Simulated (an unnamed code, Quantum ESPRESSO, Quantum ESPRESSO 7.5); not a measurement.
## 1T-NiTe2, layer by layer

What does each added layer of 1T-NiTe2 bring in screening, and what does it do to the gap?

Method: plane-wave DFT, PBE, GBRV ultrasoft pseudopotentials (geometry by the unnamed code with PAW datasets; geometry under PBE and PBE-D3(BJ)), in Quantum ESPRESSO 7.5.

## (1) Set-up

The cell holds 3 atoms: 2 Te and 1 Ni. Its edges and angles: a = 3.780 Å, b = 3.780 Å, c = 19.504 Å, α = 90.0°, β = 90.0°, γ = 120.0°. It derives from NiTe2. Vacuum lies along c.

This run has no spin polarisation, although Ni can carry a moment. A spin-polarised state was not tried and may lie lower.

## (2) Relaxation with the unnamed code, 1 layer

A relaxation in the unnamed code fixes the structure of this slab for the runs on it.

Contents of input.yaml:

```yaml
crystal:
  lattice:
    - [3.78, 0.0, 0.0]
    - [-1.89, 3.2735760263, 0.0]
    - [0.0, 0.0, 19.503961661]
  atoms:
    - { symbol: Te, position: [0.6666666667, 0.3333333333, 0.435808896] }
    - { symbol: Ni, position: [0.0, 0.0, 0.5] }
    - { symbol: Te, position: [0.3333333333, 0.6666666667, 0.564191104] }
kpoints:
  mp_grid: { grid: [6, 6, 1] }
hamiltonian:
  xc: pbe
scf:
  occupations: { method: fermi_dirac, width: 0.05 }
  convergence: { dr2_threshold: 1.0e-08 }
efield:
  axis: 3
  dipole_correction: true
  ramp_position: 0.97
  ramp_width: 0.04
relax:
  f_tol: 0.01
  cell: { fix: [c, alpha, beta] }
output:
  write_potential: true
  write_density: true
  volumetric_format: npy
```

Launch:

```sh
$ dft run input.yaml --threads 4 --pin off --max-ram 8192MiB --backend cpu --events-out ev --progress --plain --runs-dir out
```

Numbers of over 12 decimals in the logs are rounded to 6 here.

The log of the run:

```text
Warning: relax.cell: scf.convergence.dr2_threshold = 1e-8 eV is looser than the 3e-10 eV advised for a relaxation that steers and ends on the stress (1e-10 eV for each atom of the cell: 3). What an SCF threshold leaves in a stress goes as its square root, and in the free energy as the threshold itself, and one threshold admits the most on a small cell: [figures from the program's tests cut] Set scf.convergence.dr2_threshold to 3e-10 eV or tighter. The threshold is an SCF's pass mark: one that does not reach it within its budget of iterations ends unconverged, or closes short of it on a stop that the run arms, and scf.convergence.dr2_threshold's page says what that costs each kind of run
Engine: dft, aarch64-unknown-linux-gnu
Pseudopotentials: kind: paw
Pseudopotential: Te, paw, valence charge 16, recommended cutoff 420 eV (normal), Te.paw
Pseudopotential: Ni, paw, valence charge 18, recommended cutoff 420 eV (normal), Ni.paw
Functional definition: PBE
  parameter kappa = 0.804
  parameter beta = 0.066725
  exchange = pbe_x(kappa = kappa, mu = beta*pi^2/3)
  correlation = pbe_c(beta = beta)
Crystal: 3 atoms, lattice volume = 241.344 Å³
Basis set: ecut = 420 eV, 4745 PW (Γ), exchange–correlation on 54×54×270 points (8 copies of the dense FFT grid, shifted against one another)
Bands: 30, of which v1, the nominal top of the filled ones, is band 25 counted from 1 (24 counted from 0)
Symmetry: 6 space group operations
k-points: 7 of 36 (time reversal used)
Non-local potential: Te, projectors of the file, l = 0: 2, l = 1: 2, l = 2: 2, l = 3: 2
Non-local potential: Ni, projectors of the file, l = 0: 3, l = 1: 2, l = 2: 3, l = 3: 1
PAW form: soft (Blöchl's): semilocal exchange-correlation on the pseudo side does not see the compensation charge
PAW one-centre angular grid: Te, 590 points (default); XC on 64 Gauss nodes
PAW one-centre angular grid: Ni, 590 points (default); XC on 64 Gauss nodes
Initial density: superposition of atomic densities (neutral atoms: chi_scale 0, normalization atom), corrected by the library's trained network
Initial wavefunctions: pseudopotential atomic-orbital guess
Functional: x = pbe(κ = 0.804, μ = 0.219515), c = pbe(β = 0.066725)
SCF iter   1: F=—  HF=-19799.934064 eV  |F-HF|=—  |Δ(HF+E_count)|=         —  Δρ=5.75e-3  dr2=7.30e-2  ethr=1.77e-3  p=0.000 e·Å  D=1.45e-4 V/Å  ΔV_dip=-0.00 eV  dr2_dipole=5.27e-7  V_vac-E_F(+/−)=4.20/4.21 eV  ⟨swp⟩=8.0  Hψ=1031  notcnv=0
efield: sawtooth ramp at fractional position 0.9700 (set: `efield.ramp_position`, or a place that a band, a saddle search or an elastic batch's reference lends), width 0.0400; the density the first Hamiltonian is built on has a dipole p = 0.000 e·Å; the dipole correction subtracts the counter field D = 1.45e-4 V/Å, which shifts the + side's vacuum level by -0.00 eV against the − side's; the planar-averaged density in the ramp window peaks in size at 2.3e-5 e/Å³
preconditioner: auto → LDOS  [insulator: Δε(μ)=0.180 eV  Ē_g=7.896 eV  σ=0.050 eV  W_gap=0.61  n_scr=42 (ndim 8)  ℏωp=11.2 eV  f_vac=0.680  D(μ)=1.25/eV (n_scr^D=6)  ε∞_Penn≈3.0  β→1.0]
SCF iter   2: F=—  HF=-19799.940755 eV  |F-HF|=—  |Δ(HF+E_count)|=   6.69e-3  Δρ=9.90e-3  dr2=1.80e-1  ethr=1.46e-4  p=-0.000 e·Å  D=-1.06e-4 V/Å  ΔV_dip=0.00 eV  dr2_dipole=4.44e-7  V_vac-E_F(+/−)=4.34/4.34 eV  ⟨swp⟩=3.1  Hψ=417  notcnv=0
SCF iter   3: F=—  HF=-19799.929340 eV  |F-HF|=—  |Δ(HF+E_count)|=   1.14e-2  Δρ=2.80e-3  dr2=1.14e-2  ethr=1.46e-4  p=-0.000 e·Å  D=-2.34e-5 V/Å  ΔV_dip=0.00 eV  dr2_dipole=1.31e-8  V_vac-E_F(+/−)=4.25/4.25 eV  ⟨swp⟩=2.4  Hψ=300  notcnv=0
SCF iter   4: F=—  HF=-19799.927961 eV  |F-HF|=—  |Δ(HF+E_count)|=   1.38e-3  Δρ=3.13e-4  dr2=2.05e-4  ethr=2.28e-5  p=0.000 e·Å  D=2.09e-6 V/Å  ΔV_dip=-0.00 eV  dr2_dipole=2.20e-10  V_vac-E_F(+/−)=4.25/4.25 eV  ⟨swp⟩=2.0  Hψ=313  notcnv=0
SCF iter   5: F=—  HF=-19799.927928 eV  |F-HF|=—  |Δ(HF+E_count)|=   3.21e-5  Δρ=1.42e-4  dr2=3.78e-5  ethr=4.09e-7  p=0.000 e·Å  D=8.04e-6 V/Å  ΔV_dip=-0.00 eV  dr2_dipole=2.50e-11  V_vac-E_F(+/−)=4.25/4.25 eV  ⟨swp⟩=2.0  Hψ=335  notcnv=0
SCF iter   6: F=—  HF=-19799.927916 eV  |F-HF|=—  |Δ(HF+E_count)|=   1.22e-5  Δρ=2.82e-5  dr2=1.05e-6  ethr=7.56e-8  p=0.000 e·Å  D=1.05e-5 V/Å  ΔV_dip=-0.00 eV  dr2_dipole=4.98e-11  V_vac-E_F(+/−)=4.25/4.25 eV  ⟨swp⟩=3.0  Hψ=410  notcnv=0
SCF iter   7: F=—  HF=-19799.927943 eV  |F-HF|=—  |Δ(HF+E_count)|=   2.73e-5  Δρ=1.22e-5  dr2=4.73e-7  ethr=2.10e-9  p=0.000 e·Å  D=9.09e-6 V/Å  ΔV_dip=-0.00 eV  dr2_dipole=1.02e-12  V_vac-E_F(+/−)=4.25/4.25 eV  ⟨swp⟩=2.1  Hψ=275  notcnv=0
SCF iter   8: F=—  HF=-19799.927943 eV  |F-HF|=—  |Δ(HF+E_count)|=   4.43e-8  Δρ=6.32e-6  dr2=8.45e-8  ethr=9.47e-10  p=0.000 e·Å  D=9.17e-6 V/Å  ΔV_dip=-0.00 eV  dr2_dipole=5.76e-12  V_vac-E_F(+/−)=4.25/4.25 eV  ⟨swp⟩=1.9  Hψ=224  notcnv=0
SCF iter   9: F=-19799.927943 eV  HF=-19799.927943 eV  |F-HF|=3.45e-8  |Δ(HF+E_count)|=   3.78e-9  Δρ=6.09e-7  dr2=5.89e-10  ethr=2.00e-11  p=0.000 e·Å  D=9.65e-6 V/Å  ΔV_dip=-0.00 eV  dr2_dipole=9.36e-13  V_vac-E_F(+/−)=4.25/4.25 eV  ⟨swp⟩=8.3  Hψ=1398  notcnv=0
SCF 1 converged in 9 iterations: F = -19799.927943 eV  dr2 = 5.89e-10
  greatest PAW one-centre occupation: 1.000 electrons in one spin orbital (limit 2), on the Ni atom at site 1 (counted from 0), in its partial waves of l = 1
relax step   1: F+E_penalty+E_count = -19799.92794345 eV  Δ(F+E_penalty+E_count) = +0.000e0 eV  max|allowed force component| = 1.081e0 eV/Å  Δτ_max = 0.0000 Å  P = +1.764 GPa  Ω = 241.344 Å³  fix = [c, alpha, beta]  reactions: c +1.798 GPa  (9 SCF iters, accepted)
Crystal: 3 atoms, lattice volume = 240.862 Å³
Initial density: handed on by an earlier stage of this run
Initial wavefunctions: those handed on with the density
iter 1 solved again at ethr=1.67e-4 eV; its pass at ethr=3.10e-3 eV (dr2=8.33e-2 eV) is discarded
SCF iter   1: F=—  HF=-19799.997587 eV  |F-HF|=—  |Δ(HF+E_count)|=         —  Δρ=7.27e-3  dr2=8.10e-2  ethr=1.67e-4  p=0.000 e·Å  D=1.25e-5 V/Å  ΔV_dip=-0.00 eV  dr2_dipole=6.58e-11  V_vac-E_F(+/−)=4.51/4.51 eV  ⟨swp⟩=1.9  Hψ=1128  notcnv=0
efield: sawtooth ramp at fractional position 0.9700 (set: `efield.ramp_position`, or a place that a band, a saddle search or an elastic batch's reference lends), width 0.0400; the density the first Hamiltonian is built on has a dipole p = 0.000 e·Å; the dipole correction subtracts the counter field D = 1.25e-5 V/Å, which shifts the + side's vacuum level by -0.00 eV against the − side's; the planar-averaged density in the ramp window peaks in size at 1.2e-5 e/Å³
[...]
SCF iter   9: F=-19800.048232 eV  HF=-19800.048232 eV  |F-HF|=3.32e-9  |Δ(HF+E_count)|=   9.49e-8  Δρ=5.31e-7  dr2=5.42e-10  ethr=2.00e-11  p=0.000 e·Å  D=3.58e-6 V/Å  ΔV_dip=-0.00 eV  dr2_dipole=3.17e-14  V_vac-E_F(+/−)=4.36/4.36 eV  ⟨swp⟩=8.9  Hψ=1279  notcnv=0
SCF 3 converged in 9 iterations: F = -19800.048232 eV  dr2 = 5.42e-10
relax step   3: F+E_penalty+E_count = -19800.04823222 eV  Δ(F+E_penalty+E_count) = -5.908e-2 eV  max|allowed force component| = 7.845e-2 eV/Å  Δτ_max = 0.0844 Å  P = -0.107 GPa  Ω = 243.928 Å³  energy of the carried Pulay correction = -1.623e-4 eV  fix = [c, alpha, beta]  reactions: c -0.139 GPa  (9 SCF iters, accepted)
[...]
relax step   4: F+E_penalty+E_count = -19800.04885061 eV  Δ(F+E_penalty+E_count) = -6.184e-4 eV  max|allowed force component| = 1.487e-2 eV/Å  Δτ_max = 0.0109 Å  P = +0.007 GPa  Ω = 244.132 Å³  energy of the carried Pulay correction = -1.750e-4 eV  fix = [c, alpha, beta]  reactions: c +0.027 GPa  (6 SCF iters, accepted)
[...]
relax step   5: F+E_penalty+E_count = -19800.04890164 eV  Δ(F+E_penalty+E_count) = -5.103e-5 eV  max|allowed force component| = 3.653e-4 eV/Å  Δτ_max = 0.0023 Å  P = -0.004 GPa  Ω = 243.946 Å³  energy of the carried Pulay correction = -1.634e-4 eV  fix = [c, alpha, beta]  reactions: c +0.000 GPa  (5 SCF iters, accepted)
Initial wavefunctions: pseudopotential atomic-orbital guess (no wavefunctions were taken with the density)
iter 1 solved again at ethr=1.91e-6 eV; its pass at ethr=3.10e-3 eV (dr2=9.55e-4 eV) is discarded
SCF iter   1: F=—  HF=-19800.045126 eV  |F-HF|=—  |Δ(HF+E_count)|=         —  Δρ=1.37e-4  dr2=1.68e-6  ethr=1.91e-6  p=0.000 e·Å  D=3.26e-6 V/Å  ΔV_dip=-0.00 eV  dr2_dipole=1.44e-11  V_vac-E_F(+/−)=4.35/4.35 eV  ⟨swp⟩=3.0  Hψ=1498  notcnv=0
efield: sawtooth ramp at fractional position 0.9700 (set: `efield.ramp_position`, or a place that a band, a saddle search or an elastic batch's reference lends), width 0.0400; the density the first Hamiltonian is built on has a dipole p = 0.000 e·Å; the dipole correction subtracts the counter field D = 3.26e-6 V/Å, which shifts the + side's vacuum level by -0.00 eV against the − side's; the planar-averaged density in the ramp window peaks in size at 3.1e-6 e/Å³
eigensolver tolerance schedule: the retry pair's looser diagonalisation over-reported the residual by 567.65 of it (diagonalisation noise at 0.54 of the residual, at the tolerance the schedule requests for it); recorded, not acted on — ethr = c·dr2/N_el stays at c = 1.0e-1
preconditioner: auto → LDOS  [insulator: Δε(μ)=0.555 eV  Ē_g=7.609 eV  σ=0.050 eV  W_gap=0.88  n_scr=42 (ndim 8)  ℏωp=11.2 eV  f_vac=0.669  D(μ)=2.01/eV (n_scr^D=6)  ε∞_Penn≈3.1  β→1.0]
SCF iter   2: F=—  HF=-19800.049029 eV  |F-HF|=—  |Δ(HF+E_count)|=   3.90e-3  Δρ=6.90e-6  dr2=1.11e-6  ethr=3.36e-9  p=0.000 e·Å  D=3.17e-6 V/Å  ΔV_dip=-0.00 eV  dr2_dipole=1.27e-11  V_vac-E_F(+/−)=4.36/4.36 eV  ⟨swp⟩=3.9  Hψ=513  notcnv=0
SCF iter   3: F=—  HF=-19800.048987 eV  |F-HF|=—  |Δ(HF+E_count)|=   4.16e-5  Δρ=9.24e-6  dr2=1.72e-7  ethr=2.21e-9  p=0.000 e·Å  D=3.15e-6 V/Å  ΔV_dip=-0.00 eV  dr2_dipole=1.39e-12  V_vac-E_F(+/−)=4.35/4.35 eV  ⟨swp⟩=2.3  Hψ=279  notcnv=0
SCF iter   4: F=—  HF=-19800.049026 eV  |F-HF|=—  |Δ(HF+E_count)|=   3.91e-5  Δρ=9.81e-6  dr2=1.70e-7  ethr=3.45e-10  p=0.000 e·Å  D=3.17e-6 V/Å  ΔV_dip=-0.00 eV  dr2_dipole=4.44e-14  V_vac-E_F(+/−)=4.35/4.35 eV  ⟨swp⟩=2.3  Hψ=384  notcnv=0
SCF iter   5: F=-19800.049029 eV  HF=-19800.049028 eV  |F-HF|=1.06e-6  |Δ(HF+E_count)|=   1.69e-6  Δρ=6.88e-7  dr2=4.41e-10  ethr=2.00e-11  p=0.000 e·Å  D=3.19e-6 V/Å  ΔV_dip=-0.00 eV  dr2_dipole=5.21e-15  V_vac-E_F(+/−)=4.35/4.35 eV  ⟨swp⟩=11.3  Hψ=1776  notcnv=0
SCF 6 converged in 5 iterations: F = -19800.049029 eV  dr2 = 4.41e-10
relax step   6: F+E_penalty+E_count = -19800.04902889 eV  Δ(F+E_penalty+E_count) = -1.272e-4 eV  max|allowed force component| = 3.899e-4 eV/Å  Δτ_max = 0.0000 Å  P = -0.005 GPa  Ω = 243.946 Å³  fix = [c, alpha, beta]  reactions: c -0.001 GPa  stress off target by 7.17e-3 GPa on what of the cell is left free  SCF on the basis re-selected at this cell (its energy is not comparable with the rows above)  (5 SCF iters)
basis re-selected at this cell: Δ(F+E_penalty+E_count) = -1.272e-4 eV, ΔP = -0.001 GPa vs the last step (what re-selecting the basis moved, of the pressure what is left beyond the Pulay correction that the steps carried, after the strain that the cell walked since its last selection, with what the two solves' SCF thresholds leave and, on support functions, any second-order correction that the steps lacked; it is no m [...]
WARN: The output density's exchange-correlation potential varies sharply where the density is thin. Do not read a vacuum level from v_tot or v_xc, or from such a field of the output density. On a cell that repeats whose density bears no net charge and no dipole along the vacuum's axis use v_es (v_loc + v_h of the components); under efield.dipole_correction with no amplitude use v_es + v_field, which holds any externa [...]
SCF converged after 5 iterations
Free energy (F): -19800.049029 eV
Harris-Foulkes:  -19800.049028 eV  (|F-HF|=1.06e-6)
Internal energy: -19800.029834 eV  (E = F + TS)
E sigma→0 (E₀):  -19800.039432 eV
Entropy (-TS):   -0.019194 eV (-6.398 meV/atom)
Fermi energy:    0.368363 eV
Dipole field:    D = 0.000003 V/Å  (p = 0.000004 e·Å, saw-weighted, corrected)
Work function:   Φ+ = 4.3529 eV   Φ− = 4.3529 eV
Levels:          The Fermi level and band energies are counted from a zero that moves with the ramp; work functions are not
--- Per-component energies (eV) ---
  E_band       = -1421.670500
  E_kinetic    = 644.259971
  E_local      = -43281.184028  (includes V_loc(G=0)·N_el)
  E_nonlocal   = 15.695170
  E_hartree    = 21402.254987
  E_xc         = -332.947526
  E_vxc        = -317.030205  (∫ρ·V_xc dr)
  E_paw        = -10955.941918  (= ΣΔE_a)
  E_vpaw       = -1287.922784  (= ΣTr[D̂ρ^β])
  E_aug_tail   = 0.000120  (compensation charges beyond the density's cutoff)
  E_efield     = 0.000000  (sawtooth field / dipole correction)
  E_vefield    = -0.000030  (∫n·V_field dr)
  E_ewald      = 12707.833389
  E_smearing   = -0.019194  (= −TS)
  E_closure    = -0.000000  (closes the sum)
  Σ components = -19800.049029   (vs F -19800.049029, Δ=0.00e0)
--- Forces (eV/Å), atoms counted from 1 ---
  atom   1  Te     0.00000000    -0.00000000     0.00038978
  atom   2  Ni     0.00000000     0.00000000     0.00000008
  atom   3  Te     0.00000000     0.00000000    -0.00038993
  max |Σ_I F_I| component: 7.55e-8 eV/Å
--- Stress (GPa, compression-positive) ---
       -0.007172       0.000000       0.000000
        0.000000      -0.007172      -0.000000
       -0.000000      -0.000000      -0.000514
  P = ⅓ Tr σ = -0.0050 GPa (-0.050 kbar)
--- Band table (eV; the first three rows and the last of 7) ---
  k-point 0: bands = [... 21 lower, -1.5492, -0.5123, 0.5759, 0.5759, 1.7363, 1.7363, 3.9778, 4.2981, ... 1 higher]
  k-point 1: bands = [... 21 lower, -1.7696, -0.8117, -0.1354, -0.0869, 0.5441, 1.6987, 4.3878, 4.6409, ... 1 higher]
  k-point 2: bands = [... 21 lower, -2.0163, -1.6805, -1.1557, -1.0455, 0.7526, 1.5566, 3.6912, 4.9818, ... 1 higher]
  k-point 6: bands = [... 21 lower, -2.6534, -2.0494, -1.5115, -1.5115, 0.5319, 0.5319, 4.6681, 6.5882, ... 1 higher]
--- Relaxed structure (5 steps of the walk, 5 accepted, 1 SCFs on fresh bases) ---
  F+E_penalty+E_count = -19800.04902889 eV   max|allowed force component| = 3.899e-4 eV/Å   (the final SCF, on the basis selected at the relaxed cell)
  cell:  # Å, volume = 243.9455 Å³
    - [3.800316, 0, 0]
    - [-1.900158, 3.291170, 0]
    - [0, 0, 19.503961661]
  atoms:
    - { symbol: Te, position: [0.666667, 0.333333, 0.430602] }
    - { symbol: Ni, position: [0, 0, 0.500000] }
    - { symbol: Te, position: [0.333333, 0.666667, 0.569398] }
```

It took 6.4 s on 4 threads of Arm Neoverse V2, shared host; peak memory 0.54 GiB; 23 s of CPU time.

Relaxation path:

```tsv
step	energy less that of the first step (eV)	largest force component (eV/Å)	pressure (GPa)	volume (Å³)
1	0.0000	1.0813	1.76	241.34
2	-0.0612	0.6355	-0.79	240.86
3	-0.1203	0.0785	-0.11	243.93
4	-0.1209	0.0149	0.01	244.13
5	-0.1210	0.0004	0.00	243.95
6*	-0.1211	0.0004	0.00	243.95
```

Relaxation steps marked * repeat the geometry before them on a plane-wave basis chosen anew for their cell, so energy and pressure can jump there.

Forces are held to the 6 operations that the run works with; a distortion that breaks them can't arise in this run.

```tsv
cell as run	before	after	change
a (Å)	3.780	3.800	+0.5 %
b (Å)	3.780	3.800	+0.5 %
```

The atoms that moved most (Å, along periodic axes as changes of fractional coordinates times the final cell, across vacuum about the mean position):

```tsv
atom	dx	dy	dz	length
Te1	0.000	0.000	-0.102	0.102
Te3	0.000	0.000	0.102	0.102
```

The relaxed structure:

```xyz
3
Lattice="3.8003 0.0000 0.0000 -1.9002 3.2912 0.0000 0.0000 0.0000 19.5040" Properties=species:S:1:pos:R:3
Te    1.9002    1.0971    8.3984
Ni    0.0000    0.0000    9.7520
Te    0.0000    2.1941   11.1055
```

This step gave:

```
free energy                     : -19800.0490 eV
energy at zero smearing         : -19800.0394 eV
smearing term TS                : 0.01919 eV
Fermi energy                    : 0.3684 eV
symmetry operations             : 6
work function of the upper face : 4.353 eV
work function of the lower face : 4.353 eV
dipole along the normal         : 4.18e-6 e·Å
```

(Continued in part 2 of 8.)

[Logs are printed without paths, hosts, clocks, repeated set-up lines and the standing remarks that a program may print on its own settings, such as how far it seeks lower states.]

[Hosts, paths, dates, database ids (printed as entryN), source tags and the programs' standing remarks are cut or masked in the printed files.]

[Maps of the electrostatic potential energy from the unnamed code leave out the sawtooth potential of an applied field or a dipole correction, so their vacuum need not be flat; planar profiles and work functions include it.]
